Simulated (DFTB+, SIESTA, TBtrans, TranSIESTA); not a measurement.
# H2 in line between two C chains (relaxed at zero bias, lead layers held): electron transport, part 2 of 6

Aim: how much does the transmission of H2 in line between two C chains (relaxed at zero bias, lead layers held) hang on the level of theory, and what does each level cost? The current runs along the third cell vector; the first and last atoms are layers of the leads.

SIESTA 5.4.2, TranSIESTA 5.4.2, TBtrans 5.4.2, DFTB+ 25.1 with libNEGF and DFTB+ 25.1; PBE, numerical atomic orbitals (DZP), PseudoDojo norm-conserving files converted to PSML; other levels are named step by step (the session's first sound run).

So far. Step 2 (Relaxation with the leads held): The path lists 24 of the run's 25 geometries; the energy of the last one is missing from the table. From the first geometry to the last the energy changes by -1.91 eV. Step 3 (The electrode): SIESTA lists orbital radii in bohr. The longest on the lead's atoms, 5.44 bohr, is 2.88 Å, so two such orbitals overlap up to 5.75 Å; the nearest atoms of layers two apart are 8.96 Å apart.

### Step 4. Self-consistent junction, 0 V, case PBE, DZP

This step: PBE, numerical atomic orbitals (DZP), PseudoDojo norm-conserving files converted to PSML; open system by non-equilibrium Green functions (TranSIESTA 5.4.2).

System of this step: H2 in line between two C chains as built, then relaxed. The cell holds 18 atoms: 16 C and 2 H. Cell: a = 9.000 Å, b = 9.000 Å, c = 21.787 Å, α = 90.0°, β = 90.0°, γ = 90.0°. Regions: left electrode layer, 6 atoms (6 C); scattering region, 6 atoms (4 C and 2 H); right electrode layer, 6 atoms (6 C). Vacuum lies along a and b. The structure's axis is c.

Now the junction itself. A periodic cycle gives a start, then the density is found from Green functions with open boundaries, summed on a complex contour that starts below the deepest valence shell.

DEV.fdf

```
SystemLabel DEV
NumberOfAtoms 18
NumberOfSpecies 2
%block ChemicalSpeciesLabel
  1 6 C
  2 1 H
%endblock ChemicalSpeciesLabel
LatticeConstant 1.0 Ang
%block LatticeVectors
  9.000000 0.000000 0.000000
  0.000000 9.000000 0.000000
  0.000000 0.000000 21.787000
%endblock LatticeVectors
AtomicCoordinatesFormat Ang
%block AtomicCoordinatesAndAtomicSpecies
  4.500000 4.500000 0.640000 1
  4.500000 4.500000 1.920000 1
  4.500000 4.500000 3.200000 1
  4.500000 4.500000 4.480000 1
  4.500000 4.500000 5.760000 1
  4.500000 4.500000 7.040000 1
  4.500000 4.500000 8.296975 1
  4.500000 4.500000 9.489275 1
  4.500000 4.500000 10.464147 2
  4.500000 4.500000 11.322865 2
  4.500000 4.500000 12.297730 1
  4.500000 4.500000 13.490030 1
  4.500000 4.500000 14.747000 1
  4.500000 4.500000 16.027000 1
  4.500000 4.500000 17.307000 1
  4.500000 4.500000 18.587000 1
  4.500000 4.500000 19.867000 1
  4.500000 4.500000 21.147000 1
%endblock AtomicCoordinatesAndAtomicSpecies
XC.Functional GGA
XC.Authors PBE
PAO.BasisSize DZP
PAO.EnergyShift 0.01 Ry
PAO.SplitNorm 0.15
Mesh.Cutoff 250 Ry
ElectronicTemperature 300 K
Spin non-polarized
MaxSCFIterations 200
SCF.MustConverge true
SCF.DM.Tolerance 0.002
SCF.H.Tolerance 0.03 eV
TS.SCF.DM.Tolerance 0.0001
TS.SCF.H.Tolerance 2.205e-04 Ry
SCF.Mixer.Method Pulay
SCF.Mixer.Weight 0.1
SCF.Mixer.History 10
WriteMullikenPop 1
%block kgrid.MonkhorstPack
  1 0 0 0.0
  0 1 0 0.0
  0 0 7 0.0
%endblock kgrid.MonkhorstPack
%block TS.Elecs
  Left
  Right
%endblock TS.Elecs
%block TS.Elec.Left
  HS ELEC.TSHS
  DM-init bulk
  chemical-potential Left
  semi-inf-direction -A3
  electrode-position 1
  bulk true
  Eta 0.0001 eV
  Out-of-core true
  tbt.Out-of-core false
%endblock TS.Elec.Left
%block TS.Elec.Right
  HS ELEC.TSHS
  DM-init bulk
  chemical-potential Right
  semi-inf-direction +A3
  electrode-position end -1
  bulk true
  Eta 0.0001 eV
  Out-of-core true
  tbt.Out-of-core false
%endblock TS.Elec.Right
%block TS.ChemPots
  Left
  Right
%endblock TS.ChemPots
%block TS.ChemPot.Left
  mu V/2
  contour.eq
    begin
      C-Left
      T-Left
    end
%endblock TS.ChemPot.Left
%block TS.Contour.C-Left
  part circle
  from -30.0 eV + V/2 to -10 kT + V/2
  points 25
  method g-legendre
%endblock TS.Contour.C-Left
%block TS.Contour.T-Left
  part tail
  from prev to inf
  points 10
  method g-fermi
%endblock TS.Contour.T-Left
%block TS.ChemPot.Right
  mu -V/2
  contour.eq
    begin
      C-Right
      T-Right
    end
%endblock TS.ChemPot.Right
%block TS.Contour.C-Right
  part circle
  from -30.0 eV - V/2 to -10 kT - V/2
  points 25
  method g-legendre
%endblock TS.Contour.C-Right
%block TS.Contour.T-Right
  part tail
  from prev to inf
  points 10
  method g-fermi
%endblock TS.Contour.T-Right
TS.Elecs.Neglect.Principal true
TS.Contours.Eq.Pole 2.5 eV
%block TS.Contours.nEq
  neq
%endblock TS.Contours.nEq
%block TS.Contour.nEq.neq
  part line
  from -|V|/2 - 5 kT to |V|/2 + 5 kT
  delta 0.02 eV
  method mid-rule
%endblock TS.Contour.nEq.neq
Diag.ParallelOverK true
SaveElectrostaticPotential true
DM.UseSaveDM true
SolutionMethod transiesta
TS.Voltage 0 eV
TS.SCF.dQ.Converge false
TS.Contours.nEq.Eta 0.005 eV
```

The run is started by

```bash
$ OMP_NUM_THREADS=1 siesta DEV.fdf > dzp.scf0.out
```

Output:

```text
[set-up: chosen lines alone; mixer, timer, moment and ruler lines and repeats of a warning are left out throughout]
                           *  WELCOME TO SIESTA  *
reinit: Reading from file DEV.fdf
reinit: System Label: DEV
# WARNING: This information might be incomplete!
siesta: System type = chain
initatomlists: Number of atoms, orbitals, and projectors:     18   218   138
redata: Spin configuration                          = none
redata: Mesh Cutoff                                 =   250.0000 Ry
redata: Max. number of SCF Iter                     =      200
Total number of electrons:    66.000000
siesta: k-grid: Number of k-points = 4
ts: Voltage                                         =    0.0000 Volts
ts: Electronic temperature                          =  300.000000 K
ts: Solution method                                 =    BTD
ts:           >> Electrodes <<
ts: >> Left
ts:   Semi-infinite direction for electrode         = negative wrt. E3
ts:   Chemical shift                                =    0.000000 eV
ts:   Electronic temperature                        =  300.000000 K
ts:   Bulk H, S in electrode region                 =    T
ts: >> Right
ts:   Semi-infinite direction for electrode         = positive wrt. E3
ts:   Chemical shift                                =    0.000000 eV
ts:   Electronic temperature                        =  300.000000 K
ts:   Bulk H, S in electrode region                 =    T
ts:            >> Residual contour <<
ts:    Number of poles                              =   16
ts:          >> Equilibrium contour <<
 Left principal cell is perfect!
 Right principal cell is perfect!
Attempting to read DM, EDM from TSDE file... Failed...
Attempting to read DM from file... Failed...
transiesta: Initialization run using siesta
InitMesh: MESH = 90 x 90 x 216 = 1749600
InitMesh: Mesh cutoff (required, used) =   250.000   271.653 Ry
[...]
iscf     Eharris(eV)        E_KS(eV)     FreeEng(eV)     dDmax    Ef(eV) dHmax(eV)
   scf:    1    -2638.771452    -2622.386459    -2622.386459  1.941619 -6.423827  7.206795
   scf:    2    -2624.021886    -2623.305740    -2623.305740  0.022546 -6.115597  4.485510
   scf:    3    -2625.149820    -2624.279449    -2624.279449  0.039596 -5.627353  2.432818
   scf:    4    -2625.313164    -2624.933338    -2624.933338  0.087167 -4.818848  0.491615
   scf:    5    -2624.973257    -2624.958719    -2624.958719  0.007206 -4.828171  0.376019
   scf:    6    -2624.971903    -2624.966802    -2624.966802  0.012171 -4.782525  0.185410
   scf:    7    -2624.968079    -2624.967813    -2624.967813  0.003552 -4.808079  0.058798
   scf:    8    -2624.968560    -2624.968301    -2624.968301  0.005415 -4.813345  0.039029
   scf:    9    -2624.968007    -2624.968270    -2624.968270  0.002648 -4.817141  0.064719
   scf:   10    -2624.968409    -2624.968375    -2624.968375  0.000505 -4.823725  0.023489
SCF Convergence by DM+H criterion
max |DM_out - DM_in|         :     0.0005050228
max |H_out - H_in|      (eV) :     0.0234886008
SCF cycle converged after 10 iterations
[...]
*  WELCOME TO TRANSIESTA  *
[...]
transiesta: Initializing bulk DM in electrodes.
[...]
transiesta: Charge distribution, target =     66.00000
Total charge                  [Q]  :     65.87217
Device                        [D]  :     16.44149
Left                          [E1] :    22.36469
Left                 / device [C1] :     1.53300
Right                         [E2] :    22.36469
Right                / device [C2] :     1.53300
Other                         [O]  :      1.63531
Excess charge                [dQ]  : -1.27827E-01
ts-q:         D        E1        C1        E2        C2         dQ
ts-q:    17.401    22.365     1.199    22.365     1.199  0.164E+00
[...]
iscf     Eharris(eV)        E_KS(eV)     FreeEng(eV)     dDmax    Ef(eV) dHmax(eV)
ts-scf:    1    -3858.122351    -3855.397179    -3855.397179  0.967666 -4.823725  3.261402
ts-q:    16.579    22.365     1.349    22.365     1.349 -0.358E+00
ts-scf:    2    -3839.809059    -3848.134428    -3848.134428  0.622614 -4.823725  2.395341
ts-q:    16.834    22.365     1.509    22.365     1.509  0.217E+00
ts-scf:    3    -3868.949183    -3859.025398    -3859.025398  0.239005 -4.823725  1.835684
ts-q:    16.517    22.365     1.529    22.365     1.529 -0.605E-01
ts-scf:    4    -3849.807162    -3854.551643    -3854.551643  0.229407 -4.823725  0.537366
ts-q:    16.680    22.365     1.503    22.365     1.503  0.511E-01
ts-scf:    5    -3856.813881    -3855.713194    -3855.713194  0.086868 -4.823725  0.631358
ts-q:    16.109    22.365     1.489    22.365     1.489 -0.548E+00
ts-scf:    6    -3834.899007    -3846.365913    -3846.365913  0.656685 -4.823725  5.029555
ts-q:    16.935    22.365     1.506    22.365     1.506  0.312E+00
ts-scf:    7    -3869.262283    -3859.306466    -3859.306466  0.686070 -4.823725  2.603827
ts-q:    17.145    22.365     1.382    22.365     1.382  0.273E+00
ts-scf:    8    -3855.682777    -3857.532614    -3857.532614  0.158537 -4.823725  3.235896
ts-q:    16.746    22.365     1.513    22.365     1.513  0.136E+00
ts-scf:    9    -3855.793474    -3856.745431    -3856.745431  0.285952 -4.823725  1.300108
ts-q:    16.671    22.365     1.539    22.365     1.539  0.112E+00
ts-scf:   10    -3856.638891    -3856.696953    -3856.696953  0.046632 -4.823725  0.862180
ts-q:    16.655    22.365     1.539    22.365     1.539  0.982E-01
ts-scf:   11    -3856.305175    -3856.500636    -3856.500636  0.006969 -4.823725  0.746670
ts-q:    16.631    22.365     1.530    22.365     1.530  0.553E-01
ts-scf:   12    -3855.010820    -3855.756928    -3855.756928  0.015117 -4.823725  0.526530
ts-q:    16.623    22.365     1.531    22.365     1.531  0.491E-01
ts-scf:   13    -3855.585786    -3855.671312    -3855.671312  0.003511 -4.823725  0.473871
ts-q:    16.565    22.365     1.533    22.365     1.533 -0.393E-02
ts-scf:   14    -3854.138076    -3854.910142    -3854.910142  0.025737 -4.823725  0.040984
ts-q:    16.559    22.365     1.534    22.365     1.534 -0.780E-02
ts-scf:   15    -3854.818419    -3854.864424    -3854.864424  0.003559 -4.823725  0.001679
ts-q:    16.558    22.365     1.535    22.365     1.535 -0.761E-02
ts-scf:   16    -3854.885147    -3854.874783    -3854.874783  0.001215 -4.823725  0.004697
ts-q:    16.558    22.365     1.534    22.365     1.534 -0.852E-02
ts-scf:   17    -3854.839015    -3854.856925    -3854.856925  0.000441 -4.823725  0.008396
ts-q:    16.559    22.365     1.534    22.365     1.534 -0.761E-02
ts-scf:   18    -3854.880714    -3854.868797    -3854.868797  0.000684 -4.823725  0.000247
ts-q:    16.559    22.365     1.534    22.365     1.534 -0.765E-02
ts-scf:   19    -3854.867706    -3854.868253    -3854.868253  0.000021 -4.823725  0.000083
SCF Convergence by DM+H criterion
max |DM_out - DM_in|         :     0.0000205344
max |H_out - H_in|      (eV) :     0.0000832637
     Q(TS) - Q(dev)          :    -0.0076479012
SCF cycle converged after 19 iterations
[...]
siesta: E_KS(eV) =            -2626.3586
[...]
Max    3.823116    constrained
[...]
Max    1.095446    constrained
[...]
transiesta: Charge distribution, target =     66.00000
Total charge                  [Q]  :     65.99235
Device                        [D]  :     16.55908
Left                          [E1] :    22.36469
Left                 / device [C1] :     1.53430
Right                         [E2] :    22.36469
Right                / device [C2] :     1.53429
Other                         [O]  :      1.63531
Excess charge                [dQ]  : -7.64790E-03
[...]
siesta: Final energy (eV):
siesta:  Band Struct. =    -866.641402
siesta:       Kinetic =    1796.196474
siesta:       Hartree =    3472.870044
siesta:         Edftu =       0.000000
siesta:       Eso     =       0.000000
siesta:    Ext. field =       0.000000
siesta:         Exch. =    -862.330714
siesta:         Corr. =     -77.762753
siesta:     Bulk bias =       0.000000
siesta:   Exch.-corr. =    -940.093466
siesta:  Ion-electron =   -8580.906126
siesta:       Ion-ion =    1625.574472
siesta:       Ekinion =       0.000000
siesta: D3 dispersion =       0.000000
siesta:         Total =   -2626.358602
ts:         E-dN  =       0.000000
ts:     Band Stru =    -268.346205
ts:       Kinetic =     505.853606
ts:      Ion-elec =   -8519.072909
ts:         Total =   -3854.868253
siesta:         Fermi =      -4.823725
siesta: Atomic forces (eV/Ang):
siesta:      1    0.000000   -0.000000    0.001303
siesta:      2    0.000000    0.000000    0.002386
siesta:      3    0.000000    0.000000    0.008156
siesta:      4   -0.000000   -0.000000   -0.041084
siesta:      5   -0.000000   -0.000000   -0.301007
siesta:      6   -0.000000   -0.000000   -3.822794
siesta:      7   -0.000000    0.000000   -1.095446
siesta:      8    0.000000   -0.000000    0.004608
siesta:      9   -0.000000    0.000000   -0.005773
siesta:     10   -0.000000   -0.000000    0.005295
siesta:     11   -0.000000   -0.000000   -0.004147
siesta:     12    0.000000   -0.000000    1.095106
siesta:     13    0.000000   -0.000000    3.823116
siesta:     14    0.000000    0.000000    0.301040
siesta:     15    0.000000    0.000000    0.041084
siesta:     16   -0.000000   -0.000000   -0.008157
siesta:     17   -0.000000   -0.000000   -0.002385
siesta:     18   -0.000000   -0.000000   -0.001303
siesta: ----------------------------------------
siesta:    Tot    0.000000   -0.000000   -0.000003
[...]
WARNING: BASIS_ENTHALPY and BASIS_HARRIS_ENTHALPY files are deprecated. They will be removed in future releases.
[...]
Mulliken Atomic Populations:
Atom #   charge [q] valence [e]  Species
     1     0.000024    3.999976  C
     2    -0.000048    4.000048  C
     3     0.000015    3.999985  C
     4     0.000065    3.999935  C
     5    -0.001679    4.001679  C
     6     0.052132    3.947868  C
     7     0.042653    3.957347  C
     8     0.240747    3.759253  C
     9    -0.330081    1.330081  H
    10    -0.330089    1.330089  H
    11     0.240749    3.759251  C
    12     0.042650    3.957350  C
    13     0.052132    3.947868  C
    14    -0.001677    4.001677  C
    15     0.000066    3.999934  C
    16     0.000015    3.999985  C
    17    -0.000048    4.000048  C
    18     0.000024    3.999976  C
--------------------
 Total     0.007648
[...]
dhscf: Vacuum level (max, mean) =   -0.108239   -0.140065 eV
[...]
InitMesh               1       0.027       0.027     0.03
[...]
Job completed
Job completed
```

Wall time 85 s (1 MPI rank of Intel Xeon at 2.70GHz, shared host); peak memory 0.42 GiB.

Numbers from this step:

```yaml
orbitals: 218
excess_charge_of_the_open_region: -0.00765 e
```

The open region is not held to a fixed charge; it ends 0.0076 electron under neutrality, which is small.

### Step 5. Transmission at zero bias, case PBE, DZP

This step: PBE, numerical atomic orbitals (DZP), PseudoDojo norm-conserving files converted to PSML; open system by non-equilibrium Green functions (TBtrans 5.4.2).

T(E) comes from the Green function of the saved Hamiltonian with both leads attached, energy by energy.

TBT.fdf

```
TS.Voltage 0 eV
%block TBT.k
  1 0 0 0.0
  0 1 0 0.0
  0 0 1 0.0
%endblock TBT.k
%block TBT.Contour.line
  from -2.0125 eV to 2.0125 eV
  delta 0.025 eV
  method mid-rule
%endblock TBT.Contour.line
TBT.T.Bulk true
TBT.DOS.Gf true
TBT.T.Eig 3
TBT.Elecs.Eta 0.0001 eV
TBT.DOS.A true
TBT.Current.Orb true
%include DEV.fdf
```

The run is started by

```bash
$ OMP_NUM_THREADS=1 tbtrans TBT.fdf > dzp.tbt0.out
```

Output:

```text
[set-up: chosen lines alone; mixer, timer, moment and ruler lines and repeats of a warning are left out throughout]
                           *  WELCOME TO TBtrans  *
reinit: Reading from file TBT.fdf
reinit: System Label: DEV
tbt: Number of transport k-points = 1
tbt: Electronic temperature (reference)             =  300.0000 K
tbt: No applied bias
tbt:           >> Electrodes <<
tbt: >> Left
tbt:   Chemical shift                               =    0.000000 eV
tbt:   Electronic temperature                       =  300.000000 K
tbt:   Electrode self-energy imaginary Eta          =  0.1000E-03 eV
tbt: >> Right
tbt:   Chemical shift                               =    0.000000 eV
tbt:   Electronic temperature                       =  300.000000 K
tbt:   Electrode self-energy imaginary Eta          =  0.1000E-03 eV
ts:              >> TBtrans contour <<
 Left principal cell is perfect!
 Right principal cell is perfect!
Region (6): [A]-device
  [ 7 -- 12 ]
  [ 1 -- 6 ]
  [ 7 -- 12 ]
  [ 13 -- 18 ]
  [ 7 -- 12 ]
Region (2): [TRI] device region
tbt: [memory] sum of electrode and sparse: 1.110 MB
tbt: Estimated file size of DEV.TBT.nc: 2.496 MB
[...]
Currents (ensure entire Fermi function window):
Left -> Right, V [V] / I [A]:  0.00000     V /  0.00000     A
Left -> Right, V [V] / P [W]:  0.00000     V /  0.00000     W
```

It took 12 s on 1 MPI rank; peak memory 0.17 GiB.

This step gave:

| Item | Value |
| --- | --- |
| transmission at the Fermi level | 0.08680 |
| open channels of the lead | 2.000 |
| conductance | 0.08680 G₀ |
| thermopower | -1.942 μV/K |

One spin. Table of transmission by energy, zero at the Fermi level:

| energy (eV) | transmission |
| --- | --- |
| -2.000 | 0.0483 |
| -1.800 | 0.0515 |
| -1.600 | 0.0549 |
| -1.400 | 0.0584 |
| -1.200 | 0.0620 |
| -1.000 | 0.0658 |
| -0.800 | 0.0697 |
| -0.600 | 0.0737 |
| -0.400 | 0.0779 |
| -0.200 | 0.0823 |
| 0.000 | 0.0868 |
| 0.200 | 0.0915 |
| 0.400 | 0.0964 |
| 0.600 | 0.101 |
| 0.800 | 0.107 |
| 1.000 | 0.112 |
| 1.200 | 0.118 |
| 1.400 | 0.124 |
| 1.600 | 0.130 |
| 1.800 | 0.137 |
| 2.000 | 0.144 |

Mulliken DOS an atom, one spin over height of the atomic layer and energy from the Fermi level.

Ten even steps from '0' (0.011 states/eV) to '9' (0.180 states/eV), each cell a mean:
```
060060
060060
060060
070070
070070
070070
070070
070070
070070
080080
080080
080080
080080
080080
180081
190091
190091
290092
290092
390093
390093
490094
```
Columns: height of the atomic layer (Å) from 8.30 to 13.5 (not evenly spaced); rows upwards: energy from the Fermi level (eV) from -2 to 2.

One spin. The open channels of the lead stays at 2.00 for energy from -2 to 2 eV.

One spin; device region. Table of density of states, device by energy, zero at the Fermi level; read off at these points:

| energy (eV) | density of states, device (states/eV) |
| --- | --- |
| -2.0 | 0.560 |
| -1.9 | 0.545 |
| -1.8 | 0.531 |
| -1.7 | 0.517 |
| -1.6 | 0.504 |
| -1.5 | 0.492 |
| -1.4 | 0.479 |
| -1.3 | 0.468 |
| -1.2 | 0.457 |
| -1.1 | 0.446 |
| -1.0 | 0.436 |
| -0.9 | 0.426 |
| -0.8 | 0.417 |
| -0.7 | 0.409 |
| -0.6 | 0.400 |
| -0.5 | 0.393 |
| -0.4 | 0.385 |
| -0.3 | 0.378 |
| -0.2 | 0.372 |
| -0.1 | 0.366 |
| 0.0 | 0.360 |
| 0.1 | 0.355 |
| 0.2 | 0.350 |
| 0.3 | 0.346 |
| 0.4 | 0.342 |
| 0.5 | 0.338 |
| 0.6 | 0.335 |
| 0.7 | 0.332 |
| 0.8 | 0.329 |
| 0.9 | 0.327 |
| 1.0 | 0.325 |
| 1.1 | 0.324 |
| 1.2 | 0.322 |
| 1.3 | 0.321 |
| 1.4 | 0.321 |
| 1.5 | 0.320 |
| 1.6 | 0.320 |
| 1.7 | 0.320 |
| 1.8 | 0.320 |
| 1.9 | 0.321 |
| 2.0 | 0.322 |

Table of eigenchannel transmission, channel 1 = channel 2 by energy, zero at the Fermi level:

| energy (eV) | eigenchannel transmission, channel 1 = channel 2 |
| --- | --- |
| -2.000 | 0.0241 |
| -1.800 | 0.0258 |
| -1.600 | 0.0274 |
| -1.400 | 0.0292 |
| -1.200 | 0.0310 |
| -1.000 | 0.0329 |
| -0.800 | 0.0348 |
| -0.600 | 0.0369 |
| -0.400 | 0.0390 |
| -0.200 | 0.0411 |
| 0.000 | 0.0434 |
| 0.200 | 0.0457 |
| 0.400 | 0.0482 |
| 0.600 | 0.0507 |
| 0.800 | 0.0534 |
| 1.000 | 0.0561 |
| 1.200 | 0.0590 |
| 1.400 | 0.0620 |
| 1.600 | 0.0652 |
| 1.800 | 0.0685 |
| 2.000 | 0.0721 |

The conductance is 0.0868 G0. The largest eigenchannels at the Fermi level pass 0.043 and 0.043. The thermopower is negative, since T(E) rises through the Fermi level. By hand: With G0 = 2e²/h = 77.48 µS, G = 0.0868 × 77.48 µS = 6.73 µS, a resistance of 149 kΩ. Mott's formula S = −(π²k²T/3e) d ln T/dE has the factor 7.33 µV/K × eV at 300 K; T(−0.05 eV) = 0.08565 and T(+0.05 eV) = 0.08795 give a slope of 0.265 per eV and S ≈ -1.94 µV/K, against -1.94 from the full integral. The shot noise follows from the channels: F = ΣT(1 − T)/ΣT = 0.0830 / 0.0868 = 0.96.

[end of part 2 of 6]

[Logs are printed without paths, hosts, clocks, repeated set-up lines and the standing remarks that a program may print on its own settings, such as how far it seeks lower states.]

[Hosts, paths, dates, database ids (printed as entryN), source tags and the programs' standing remarks are cut or masked in the printed files.]

[The hand estimate by Mott's formula is printed only where it lies within 25 % of the full integral.]
